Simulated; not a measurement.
# 1T-IrSe2 monolayer in a perpendicular field, part 2 of 2

Wanted: the out-of-plane response of the 1T-IrSe2 monolayer. A positive field points along +c.

Plane-wave DFT, PBE-D3(BJ), built-in PAW (set soft_1); PAW set soft_1.

So far. Step 2 (Relaxing the slab): The lattice constant a goes from 3.560 to 3.664 Å.

## Step 3: Atoms held, field 0

A sawtooth potential applies the field, turning back in the middle of the vacuum. With the dipole correction the typed value is the field outside the slab. The induced dipole is small, so the SCF threshold is tight.

The cell differs from the one that the last finished run ended in (c 36.607 → 20.651 Å).

File input.yaml:

```yaml
crystal:
  lattice:
    - [3.6644009987, 0.0, 0.0]
    - [-1.8322004993, 3.1734643545, 0.0]
    - [0.0, 0.0, 20.6508502922]
  atoms:
    - { symbol: Se, position: [0.6666666667, 0.3333333333, 0.4358174057] }
    - { symbol: Ir, position: [0.0, 0.0, 0.5] }
    - { symbol: Se, position: [0.3333333333, 0.6666666667, 0.5641825943] }
kpoints:
  mp_grid: { grid: [18, 18, 1] }
  band_path:
    path: [[0, 0, 0], [0.5, 0, 0], [0.33333333, 0.33333333, 0], [0, 0, 0]]
    npoints: 16
hamiltonian:
  xc: pbe
  dispersion: d3bj
  pseudopotentials: { kind: paw, paw: { folder: soft_1 } }
scf:
  occupations: { method: fermi_dirac, width: 0.02585 }
  convergence: { dr2_threshold: 1.0e-10 }
efield:
  axis: 3
  dipole_correction: true
  ramp_position: 0.97
  ramp_width: 0.06
  amplitude: 0
output:
  dos: { projected: true, e_range: [-6, 5] }
  write_potential: true
  write_density: true
  volumetric_format: npy
  elf: true
```

On the command line:

```console
> dft run input.yaml --threads 2 --pin off --max-ram 3072MiB --backend cpu --events-out ev --progress --plain --runs-dir out
```

Numbers of over 12 decimals in the logs are rounded to 6 here.

What it wrote:

```text
[...]
Crystal: 3 atoms, lattice volume = 240.146 Å³
Basis set: ecut = 420 eV, 4653 PW (Γ)
Bands: 30, of which v1, the nominal top of the filled ones, is band 25 counted from 1 (24 counted from 0)
Symmetry: 6 space group operations
k-points: 37 of 324 (time reversal used)
[...]
SCF iter   1: F=—  HF=-22876.679154 eV  |F-HF|=—  |Δ(HF+E_count)|=         —  Δρ=2.32e-2  dr2=1.64e0  ethr=3.10e-3  p=0.000 e·Å  D=2.22e-14 V/Å  ΔV_dip=-0.00 eV  dr2_dipole=2.62e-8  V_vac-E_F(+/−)=6.35/6.35 eV  ⟨swp⟩=9.6  Hψ=5576  notcnv=0
efield: sawtooth ramp at fractional position 0.9700 (set: `efield.ramp_position`, or a place that a band, a saddle search or an elastic batch's reference lends), width 0.0600; the density the first Hamiltonian is built on has a dipole p = 0.000 e·Å; the dipole correction subtracts the counter field D = 2.22e-14 V/Å, which shifts the + side's vacuum level by -0.00 eV against the − side's; the planar-averaged density in the ramp window peaks in size at 1.2e-5 e/Å³
[...]
SCF iter   2: F=—  HF=-22876.431452 eV  |F-HF|=—  |Δ(HF+E_count)|=   2.48e-1  Δρ=7.60e-3  dr2=2.59e-1  ethr=3.10e-3  p=-0.000 e·Å  D=-1.24e-4 V/Å  ΔV_dip=0.00 eV  dr2_dipole=2.07e-7  V_vac-E_F(+/−)=5.81/5.81 eV  ⟨swp⟩=2.2  Hψ=1565  notcnv=0  defer=37
[...]
SCF iter  12: F=-22876.412283 eV  HF=-22876.412283 eV  |F-HF|=8.37e-11  |Δ(HF+E_count)|=  1.86e-10  Δρ=7.74e-8  dr2=6.84e-11  ethr=1.00e-12  p=0.000 e·Å  D=2.12e-7 V/Å  ΔV_dip=-0.00 eV  dr2_dipole=1.18e-11  V_vac-E_F(+/−)=5.29/5.29 eV  ⟨swp⟩=11.6  Hψ=3501  notcnv=0
SCF 1 converged in 12 iterations: F = -22876.412283 eV  dr2 = 6.84e-11
[...]
NSCF: frozen V_eff on 49 k-points
efield: sawtooth ramp at fractional position 0.9700 (kept from the solve that this one continues, or follows in the run), width 0.0600; the density the first Hamiltonian is built on has a dipole p = 0.000 e·Å; the dipole correction subtracts the counter field D = 2.12e-7 V/Å, which shifts the + side's vacuum level by -0.00 eV against the − side's; the planar-averaged density in the ramp window peaks in size at 1.2e-5 e/Å³
WARN: The output density's exchange-correlation potential varies sharply where the density is thin. Do not read a vacuum level from v_tot or v_xc, or from such a field of the output density. On a cell that repeats whose density bears no net charge and no dipole along the vacuum's axis use v_es (v_loc + v_h of the components); under efield.dipole_correction with no amplitude use v_es + v_field, which holds any externa [...]
SCF converged after 12 iterations
Free energy (F): -22876.412283 eV
[...]
Internal energy: -22876.398460 eV  (E = F + TS)
E sigma→0 (E₀):  -22876.405371 eV
Entropy (-TS):   -0.013823 eV (-4.608 meV/atom)
Fermi energy:    -0.891220 eV
Dipole field:    D = -0.000004 V/Å  (p = -0.000005 e·Å, saw-weighted, corrected)
Work function:   Φ+ = 5.2933 eV   Φ− = 5.2932 eV
Levels:          The Fermi level and band energies are counted from a zero that moves with the ramp; work functions are not
[...]
--- Band table (eV; the first three rows and the last of 37) ---
  k-point 0: bands = [... 21 lower, -1.8956, -1.6104, -1.0868, -1.0868, 2.5878, 2.5878, 3.4568, 4.0203, ... 1 higher]
  k-point 1: bands = [... 21 lower, -1.8449, -1.8231, -1.0411, -0.9429, 2.3060, 2.5247, 3.5613, 4.0763, ... 1 higher]
  k-point 2: bands = [... 21 lower, -2.1836, -1.6421, -0.9438, -0.7803, 1.7402, 2.3724, 3.8258, 4.2241, ... 1 higher]
  k-point 36: bands = [... 21 lower, -3.4881, -2.6009, -1.1980, -1.1980, 1.3954, 1.3954, 5.3593, 7.0984, ... 1 higher]
```

The job ended after 26 s (2 threads of Arm Neoverse V1, shared host; peak memory 0.6 GiB; 51 s of CPU time).

Reading the cycles: dr2 is the Hartree energy of the density residual (eV), the measure of convergence; HF is the Harris–Foulkes estimate of the energy, which meets the free energy F at convergence.

Numbers from this step:

* energy at zero smearing: -22876.4054 eV
* work function, upper face: 5.293 eV
* dipole along the normal: -5.32e-6 e·Å

Running mean over a fixed 2.7 Å (it still follows the layers) of the planar mean; the ramp of the sawtooth is left out. The electron's electrostatic potential energy less the Fermi level by z:

| z (Å) | electron's electrostatic potential energy less the Fermi level (eV) |
| --- | --- |
| 2.87 | 5.29 |
| 3.30 | 5.29 |
| 3.73 | 5.29 |
| 4.02 | 5.29 |
| 4.45 | 5.29 |
| 4.88 | 5.29 |
| 5.31 | 5.29 |
| 5.74 | 5.27 |
| 6.02 | 5.25 |
| 6.45 | 5.13 |
| 6.88 | 4.69 |
| 7.31 | 3.69 |
| 7.74 | 2.55 |
| 8.17 | 1.06 |
| 8.46 | -0.356 |
| 8.89 | -2.94 |
| 9.32 | -5.51 |
| 9.75 | -7.12 |
| 10.18 | -7.53 |
| 10.47 | -7.53 |
| 10.90 | -7.12 |
| 11.33 | -5.51 |
| 11.76 | -2.94 |
| 12.19 | -0.356 |
| 12.48 | 1.06 |
| 12.91 | 2.55 |
| 13.34 | 3.69 |
| 13.77 | 4.69 |
| 14.20 | 5.13 |
| 14.63 | 5.25 |
| 14.91 | 5.27 |
| 15.34 | 5.29 |
| 15.78 | 5.29 |
| 16.21 | 5.29 |
| 16.64 | 5.29 |
| 16.92 | 5.29 |
| 17.35 | 5.29 |
| 17.78 | 5.29 |

The density of states has structure finer than the step of the table below, so its rows give means over 0.25 eV, whole bins alone (the curve runs from -6 to 1.99 eV). Peaks (eV: height): -4.920: 9.44, -4.730: 6.70, -3.680: 5.72, -1.530: 6.03, -1.260: 5.84, 0.010: 11.9, 0.090: 8.50.

The density of states by energy, zero at the Fermi level; means over each step:

```csv
energy (eV),density of states (states/eV a cell)
-5.75,1.40
-5.50,1.30
-5.25,1.40
-5.00,4.02
-4.75,5.94
-4.50,3.65
-4.25,3.14
-4.00,1.28
-3.75,3.73
-3.50,3.32
-3.25,2.73
-3.00,1.47
-2.75,1.80
-2.50,2.02
-2.25,1.73
-2.00,1.55
-1.75,2.91
-1.50,4.44
-1.25,3.32
-1.00,2.86
-0.75,3.26
-0.50,3.00
-0.25,3.00
0.00,5.81
0.25,0.564
0.50,0
0.75,0
1.00,0
1.25,0
1.50,0
1.75,0.0149
```

Projected DOS per atom over height of the atomic layer and energy from the Fermi level. Layers: Se Ir Se from below.

Ten even steps from '_' (0.00 states/eV) to '@' (3.41 states/eV), each cell a mean:
```
______
______
______
______
______
==++==
..--..
::==::
..==..
..@@..
::--::
......
..--..
..::..
::--::
--==--
......
::==::
==##==
::--::
......
......
```
Columns: height of the atomic layer (Å) from 9 to 11.7; rows upwards: energy from the Fermi level (eV) from -5.96 to 1.96.

Electronic bands along the path, in eV, zero at the Fermi level:

```csv
point,band 22,band 23,band 24,band 25,band 26,band 27,band 28,band 29
Γ,-1.00,-0.72,-0.20,-0.20,3.48,3.48,4.35,4.91
halfway,-1.70,-0.65,-0.09,0.08,1.88,2.99,5.44,5.74
M,-1.76,-1.65,-1.29,-1.09,3.10,3.21,4.89,5.93
halfway,-2.15,-1.51,-0.80,-0.43,2.38,2.87,5.66,7.01
K,-2.60,-1.71,-0.31,-0.31,2.29,2.29,6.25,7.99
halfway,-1.52,-0.91,-0.14,0.10,2.12,2.37,5.95,6.00
Γ,-1.00,-0.72,-0.20,-0.20,3.48,3.48,4.35,4.91
```

Valence density in the ca plane at fractional y = 0.000, with atoms of Ir within 0.2 Å of it. It is the smooth field of the valence electrons, not physical close to the nuclei.

Values in e/Å³, 6 rows by 16 columns, each cell a mean:
```
0.0 0.0 0.0 0.0 0.0 0.0 0.0 0.3 4.7 3.4 0.2 0.0 0.0 0.0 0.0 0.0
0.0 0.0 0.0 0.0 0.0 0.0 0.1 0.3 0.8 0.6 0.2 0.0 0.0 0.0 0.0 0.0
0.0 0.0 0.0 0.0 0.0 0.0 0.1 0.3 0.3 0.3 0.3 0.1 0.0 0.0 0.0 0.0
0.0 0.0 0.0 0.0 0.0 0.0 0.1 0.3 0.3 0.3 0.3 0.1 0.0 0.0 0.0 0.0
0.0 0.0 0.0 0.0 0.0 0.0 0.0 0.2 1.6 1.1 0.2 0.0 0.0 0.0 0.0 0.0
0.0 0.0 0.0 0.0 0.0 0.0 0.0 0.3 6.0 4.3 0.2 0.0 0.0 0.0 0.0 0.0
```
Columns run along c (16.0 Å, from fractional 0.08 to 0.86 of the cell), rows up along a (3.7 Å). Atoms in or near the plane, at fractional coordinates: Ir at (0.50, 0.00).

Electrostatic potential energy in the ca plane at fractional y = 0.000, with atoms of Ir within 0.2 Å of it. With pseudopotentials it is smooth inside the atoms' cores, unlike the true potential.

Ten even steps from '0' (-39 eV) to '9' (4 eV), each cell a mean:
```
99999999999999999999971000179999999999999999
99999999999999999999984101589999999999999999
99999999999999999999987656889999999999999999
99999999999999999998888888888899999999999999
99999999999999999998778999877899999999999999
99999999999999999998788999887899999999999999
99999999999999999999888878888999999999999999
99999999999999999999986323689999999999999999
99999999999999999999972000279999999999999999
99999999999999999999970000079999999999999999
```
Columns run along c (16.0 Å, from fractional 0.08 to 0.86 of the cell; values clipped at the 3rd and 97th percentile), rows up along a (3.7 Å). Atoms in or near the plane, at fractional coordinates: Ir at (0.50, 0.00).

ELF in the ca plane at fractional y = 0.000, with atoms of Ir within 0.2 Å of it. It is the smooth field of the valence electrons, not physical close to the nuclei.

Ten even steps from '0' (0.00) to '9' (0.68), each cell a mean:
```
00000000000000000002347878743100000000000000
00000000000000000013444786444210000000000000
00000000000000001346664454466642100000000000
00000000000000014688986434689886310000000000
00000000000000125899986323789998521000000000
00000000000000025799986324689997420000000000
00000000000000012467875434578764210000000000
00000000000000000124554565455421000000000000
00000000000000000012346887643200000000000000
00000000000000000001358868853100000000000000
```
Columns run along c (16.0 Å, from fractional 0.08 to 0.86 of the cell), rows up along a (3.7 Å). Atoms in or near the plane, at fractional coordinates: Ir at (0.50, 0.00).

The work function of the upper face is 5.29 eV.

## Step 4: Single point, field 0.1 V/Å

Edit input.yaml of step 3 so:

```diff
@@ -24,7 +24,6 @@
   dipole_correction: true
-  ramp_position: 0.97
-  ramp_width: 0.06
-  amplitude: 0
+  ramp_position: 0.9467
+  ramp_width: 0.1065
+  amplitude: 0.1
 output:
-  dos: { projected: true, e_range: [-6, 5] }
   write_potential: true
@@ -32,2 +31 @@
   volumetric_format: npy
-  elf: true
```

What it wrote:

```text
[...]
Crystal: 3 atoms, lattice volume = 240.146 Å³
Basis set: ecut = 420 eV, 4653 PW (Γ)
Bands: 30, of which v1, the nominal top of the filled ones, is band 25 counted from 1 (24 counted from 0)
Symmetry: 6 space group operations
k-points: 37 of 324 (time reversal used)
[...]
k-point 0: bands = [... 21 lower, -1.8966, -1.6106, -1.0874, -1.0874, 2.5873, 2.5873, 3.4006, 4.0125, ... 1 higher]
  k-point 1: bands = [... 21 lower, -1.8477, -1.8214, -1.0416, -0.9434, 2.3054, 2.5242, 3.4957, 4.0807, ... 1 higher]
  k-point 2: bands = [... 21 lower, -2.1842, -1.6428, -0.9444, -0.7808, 1.7396, 2.3719, 3.7322, 4.2673, ... 1 higher]
  k-point 36: bands = [... 21 lower, -3.4886, -2.6014, -1.2010, -1.1960, 1.3914, 1.3984, 5.3581, 7.0742, ... 1 higher]
[key lines of the parts left out:]
SCF converged after 14 iterations
Free energy (F): -22876.413900 eV
Fermi energy:    -0.891774 eV
Dipole field:    D = 0.024377 V/Å  (p = 0.032351 e·Å, saw-weighted, corrected)
```

The job ended after 27 s (2 threads; peak memory 0.58 GiB).

The dipole is 0.0324 e·Å.

## Step 5: Atoms held, field -0.1 V/Å

Edit input.yaml of step 4 so:

```diff
@@ -26,3 +26,3 @@
   ramp_width: 0.1065
-  amplitude: 0.1
+  amplitude: -0.1
 output:
```

What it wrote:

```text
[...]
Crystal: 3 atoms, lattice volume = 240.146 Å³
Basis set: ecut = 420 eV, 4653 PW (Γ)
Bands: 30, of which v1, the nominal top of the filled ones, is band 25 counted from 1 (24 counted from 0)
Symmetry: 6 space group operations
k-points: 37 of 324 (time reversal used)
[...]
k-point 0: bands = [... 21 lower, -1.8968, -1.6108, -1.0875, -1.0875, 2.5871, 2.5871, 3.4005, 4.0124, ... 1 higher]
  k-point 1: bands = [... 21 lower, -1.8479, -1.8215, -1.0418, -0.9435, 2.3052, 2.5240, 3.4955, 4.0806, ... 1 higher]
  k-point 2: bands = [... 21 lower, -2.1844, -1.6429, -0.9445, -0.7810, 1.7394, 2.3717, 3.7321, 4.2671, ... 1 higher]
  k-point 36: bands = [... 21 lower, -3.4888, -2.6015, -1.2011, -1.1962, 1.3912, 1.3982, 5.3579, 7.0740, ... 1 higher]
[key lines of the parts left out:]
SCF converged after 14 iterations
Free energy (F): -22876.413900 eV
Fermi energy:    -0.891930 eV
Dipole field:    D = -0.024377 V/Å  (p = -0.032351 e·Å, saw-weighted, corrected)
```

Run time: 27 s. Hardware: 2 threads; peak memory 0.58 GiB.

The dipole is -0.0324 e·Å.

## Step 6: Response, atoms held

This step: plane-wave DFT, PBE-D3(BJ), built-in PAW (set soft_1); response to a field along the normal, atoms held; PAW set soft_1.

The dipoles give the slope, and the difference of two potentials shows where the field is screened.

This step gave:

- equivalent conductor thickness p/(ε₀AE): 5.034 Å
- distance between the outer atoms: 2.651 Å

Table of dipole of the cell by applied field:

| applied field (V/Å) | dipole of the cell (e·Å) |
| --- | --- |
| -0.1000 | -0.0324 |
| 0.0000 | -5.3e-6 |
| 0.1000 | 0.0324 |

Local field over the applied field, running mean. From the potentials at -0.1 and 0.1 V/Å; running mean over 2.5 Å. Table of local field over applied field by z:

| z (Å) | local field over applied field |
| --- | --- |
| 4.02 | 0.999 |
| 4.45 | 0.998 |
| 4.88 | 0.996 |
| 5.31 | 0.989 |
| 5.74 | 0.975 |
| 6.17 | 0.943 |
| 6.60 | 0.878 |
| 7.03 | 0.767 |
| 7.46 | 0.620 |
| 7.89 | 0.469 |
| 8.32 | 0.322 |
| 8.75 | 0.189 |
| 9.18 | 0.0933 |
| 9.61 | 0.0441 |
| 10.04 | 0.0291 |
| 10.61 | 0.0291 |
| 11.04 | 0.0441 |
| 11.47 | 0.0933 |
| 11.90 | 0.189 |
| 12.33 | 0.322 |
| 12.76 | 0.469 |
| 13.19 | 0.620 |
| 13.62 | 0.767 |
| 14.05 | 0.878 |
| 14.48 | 0.943 |
| 14.91 | 0.975 |
| 15.34 | 0.989 |
| 15.78 | 0.996 |
| 16.21 | 0.998 |
| 16.64 | 0.999 |

Electrons, planar mean, per unit field. Induced electron density against z:

z (Å), induced electron density (e/Å³ per V/Å) and a bar from the least value:
```
     4.02    0.00000 ###############
     4.30    0.00001 ###############
     4.73    0.00001 ###############
     5.02    0.00003 ###############
     5.45    0.00007 ###############
     5.74    0.00012 ################
     6.02    0.00021 ################
     6.45    0.00048 #################
     6.74    0.00082 ###################
     7.03    0.00135 #####################
     7.46    0.00260 ##########################
     7.74    0.00349 ##############################
     8.17    0.00346 ##############################
     8.46    0.00177 #######################
     8.75    0.00033 ################
     9.18    0.00024 ################
     9.46    0.00086 ###################
     9.75    0.00021 ################
    10.18   -0.00010 ###############
    10.47    0.00010 ###############
    10.90   -0.00021 ##############
    11.19   -0.00086 ###########
    11.47   -0.00024 ##############
    11.90   -0.00033 ##############
    12.19   -0.00177 #######
    12.48   -0.00346 
    12.91   -0.00349 
    13.19   -0.00260 ####
    13.62   -0.00135 #########
    13.91   -0.00082 ###########
    14.20   -0.00048 #############
    14.63   -0.00021 ##############
    14.91   -0.00012 ##############
    15.20   -0.00007 ###############
    15.63   -0.00003 ###############
    15.92   -0.00001 ###############
    16.35   -0.00001 ###############
    16.64    0.00000 ###############
```

By hand: between -0.1 and 0.1 V/Å the dipole changes by 0.06470 e·Å, a slope of 0.3235 e·Å²/V. A perfect conductor of thickness t has p = ε₀AEt, so t = 180.95 × 0.3235 / 11.629 = 5.03 Å (e/ε₀ = 180.95 V·Å, A in Å²).

The induced dipole is that of a conductor 5.03 Å thick.

## Step 7: Summary of results

| Property | Result |
| --- | --- |
| gap without field | none |
| work function, upper face | 5.29 eV |
| equivalent conductor thickness, atoms held | 5.03 Å |

The induced dipole equals that of a perfect conductor 5.03 Å thick, while the outer atoms lie 2.65 Å apart. There is no gap over 0.03 eV, with or without the field. The first relaxation ran with spin and lost its moment, and the later runs have none; other magnetic states were not tried. Spin-orbit coupling is left out, which matters for the bands of elements this heavy.

[Logs are printed without paths, hosts, clocks, repeated set-up lines and the standing remarks that a program may print on its own settings, such as how far it seeks lower states.]

[Hosts, paths, dates, database ids (printed as entryN), source tags and the programs' standing remarks are cut or masked in the printed files.]

[Maps of the electrostatic potential energy from the program leave out the sawtooth potential of an applied field or a dipole correction, so their vacuum need not be flat; planar profiles and work functions include it.]

[The density of states shown here was stored with 400 of the rows of the run's finer table, so its peaks can read low, often by over a quarter, or be missed, and its means over a window can be off by a tenth or more.]
